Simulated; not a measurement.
# Simulated STM of Pd(100)-(2x1)-Ag surface alloy, part 2 of 2

What would an STM show on Pd(100)-(2x1)-Ag surface alloy at several biases?

Plane-wave DFT, PBE, built-in PAW (the session's first sound run).

So far, work function, upper face (eV): step 2 (relaxing the slab) 4.84.

## 3. Images and spectra (continued)

Band density in the ca plane at fractional y = 0.000, with atoms of Pd and Ag within 0.2 Å of it.

Ten steps, logarithmic in the rise over the least value, from '0' (0.0 Å⁻³) to '9' (1.8 Å⁻³), each cell a mean:
```
00011101368986310014799874210000000000000000
00111111246764200002577753100000000000000000
00112111123432001101244432100000000000000000
00112211011211011110112221100000000000000000
00112211123432111110012211000000000000000000
00111111246764201100134421100000000000000000
00011101368986310000146532100000000000000000
00001101478987310000246532100000000000000000
00011111257875210000135531100000000000000000
00111111135553111110023311000000000000000000
00112211012221011110011111000000000000000000
00112211012221011110123321100000000000000000
00111111135653101101466542100000000000000000
00011111368875200013689864210000000000000000
00011101479997310014899974210000000000000000
```
Columns run along c (16.0 Å, from fractional 0.28 to 0.97 of the cell), rows up along a (5.5 Å). Atoms in or near the plane, at fractional coordinates: Pd at (0.45, 0.00), Pd at (0.45, 0.50), Pd at (0.62, 0.00), Ag at (0.63, 0.50).

By hand: a state at energy E under a flat barrier decays with κ = 0.512 √(barrier in eV) Å⁻¹. For the window at +0.1 V the mean barrier is 4.84 − (+0.05) = 4.79 eV, so κ = 1.12 Å⁻¹ for states at the zone centre; the fit gives 1.14 Å⁻¹. It is larger, as for states with momentum along the surface, which decay faster.

Over the biases and setpoints the corrugation runs from 0.069 to 0.12 Å.

## 4. A changed input

A run with a changed input: it repeats the earlier run that gave the images with kpoints.mp_grid.grid from [12, 22, 1] to [3, 6, 1]; its output block differs too.

File input.yaml:

```yaml
crystal:
  lattice:
    - [5.5012907576, 0.0, 0.0]
    - [0.0, 2.7506453788, 0.0]
    - [0.0, 0.0, 23.231]
  atoms:
    - { symbol: Pd, position: [0.25, 0.5, 0.3658904051] }
    - { symbol: Pd, position: [0.75, 0.5, 0.3658904051] }
    - { symbol: Pd, position: [0.0, 0.0, 0.4496147389] }
    - { symbol: Pd, position: [0.5, 0.0, 0.4496147389] }
    - { symbol: Pd, position: [0.2513428469, 0.5, 0.5362569477] }
    - { symbol: Pd, position: [0.7486571531, 0.5, 0.5362569477] }
    - { symbol: Pd, position: [0.0, 0.0, 0.6212434354] }
    - { symbol: Ag, position: [0.5, 0.0, 0.6281479116] }
kpoints:
  mp_grid: { grid: [3, 6, 1] }
hamiltonian:
  xc: pbe
scf:
  occupations: { method: fermi_dirac, width: 0.05 }
  convergence: { dr2_threshold: 1.0e-09 }
  n_extra_bands: 18
efield:
  axis: 3
  dipole_correction: true
  ramp_position: 0.97
  ramp_width: 0.06
output:
  band_densities: [{ e_range: [-0.5, 0] }, { e_range: [0, 0.5] }]
  write_potential: true
  write_density: true
  volumetric_format: npy
```

Launch:

```sh
$ dft run input.yaml --threads 4 --pin off --max-ram 6144MiB --backend cpu --events-out ev --progress --plain --runs-dir out
```

Elapsed: 13 s, on 4 threads of Arm Neoverse V1, shared host; peak memory 0.97 GiB.

```
                                      quantity  this run  earlier run  difference
                work function, upper face (eV)     4.812        4.845      -0.033
                work function, lower face (eV)     5.061        5.113      -0.052
                 dipole along the normal (e·Å)   0.02085      0.02245     -0.0016
                decay constant at -0.5 V (Å⁻¹)     1.253        1.191       0.062
corrugation at -0.5 V, setpoint from 3.5 Å (Å)    0.1028       0.1178      -0.015
                decay constant at +0.5 V (Å⁻¹)     1.113        1.138      -0.025
corrugation at +0.5 V, setpoint from 3.5 Å (Å)   0.05303      0.07143      -0.018
```

What moves beyond 0.01 in its unit (for the dipole 0.5 % and 5e-5 e·Å, for corrugations under 0.1 Å a tenth of their size): dipole along the normal (-0.0016 e·Å), decay constant at -0.5 V (+0.0623 Å⁻¹), work function, lower face (-0.0521 eV), work function, upper face (-0.033 eV) and corrugation at +0.5 V, setpoint from 3.5 Å (-0.0184 Å), among others.

The change shows in the results, which are not taken further.

## 5. A changed input

An input spoilt on purpose, to show how the run answers: it repeats the earlier run that gave the images with efield.amplitude to 5.0, and scf.max_iter set to 80; its output block differs too.

input.yaml, as its differences from that of step 4:

```diff
@@ -15,3 +15,3 @@
 kpoints:
-  mp_grid: { grid: [3, 6, 1] }
+  mp_grid: { grid: [12, 22, 1] }
 hamiltonian:
@@ -22,2 +22,3 @@
   n_extra_bands: 18
+  max_iter: 80
 efield:
@@ -27,2 +28,3 @@
   ramp_width: 0.06
+  amplitude: 5.0
 output:
```

The job ended after 3.2 min (4 threads; peak memory 2.8 GiB).

```
                                      quantity  this run  earlier run  difference
                 dipole along the normal (e·Å)     3.876      0.02245         3.9
                decay constant at -0.5 V (Å⁻¹)     2.393        1.191         1.2
corrugation at -0.5 V, setpoint from 3.5 Å (Å)    0.1273       0.1178      0.0094
                decay constant at +0.5 V (Å⁻¹)     2.350        1.138         1.2
corrugation at +0.5 V, setpoint from 3.5 Å (Å)   0.06647      0.07143     -0.0050
```

The applied field differs between the two, so the dipoles differ in any case.

Besides the dipole, what moves beyond 0.01 in its unit (for the dipole 0.5 % and 5e-5 e·Å, for corrugations under 0.1 Å a tenth of their size): decay constant at +0.5 V (+1.21 Å⁻¹) and decay constant at -0.5 V (+1.2 Å⁻¹).

In so strong a field the program warns of density in the ramp of the sawtooth; these numbers are not the system's.

## 6. Results

```json
{"work function": "4.84 eV", "filled states, sample bias -0.1 V, setpoint the mean density at 3.5 Å": "corrugation 0.078 Å, highest over Pd", "filled states, sample bias -0.5 V, setpoint the mean density at 3.5 Å": "corrugation 0.12 Å, highest over Pd", "filled states, sample bias -1 V, setpoint the mean density at 3.5 Å": "corrugation 0.12 Å, highest over Pd", "empty states, sample bias +0.1 V, setpoint the mean density at 3.5 Å": "corrugation 0.069 Å, highest over Ag", "empty states, sample bias +0.5 V, setpoint the mean density at 3.5 Å": "corrugation 0.071 Å, highest over Ag", "empty states, sample bias +1 V, setpoint the mean density at 3.5 Å": "corrugation 0.096 Å, highest over Ag"}
```

**Reading.** The bright spots lie over Pd in the filled states and over Ag in the empty states, with corrugations from 0.069 to 0.12 Å. Filled states show Pd and empty states show Ag: the contrast follows the local density of states, not the height of the atoms alone. Between 3 and 5 Å the density falls as exp(−2κz) with κ from 1.11 to 1.22 Å⁻¹, so the current drops by a factor of 9.2 to 12 per ångström. Windows of 0.1 eV or less hold few states of the mesh, so their images are sensitive to sampling. The Tersoff-Hamann model takes an s-wave tip and leaves out forces between tip and sample. The in-plane cell was held at the value typed in, not relaxed. Spin-orbit coupling is left out, which matters for the bands of elements this heavy.

[Logs are printed without paths, hosts, clocks, repeated set-up lines and the standing remarks that a program may print on its own settings, such as how far it seeks lower states.]

[Hosts, paths, dates, database ids (printed as entryN), source tags and the programs' standing remarks are cut or masked in the printed files.]
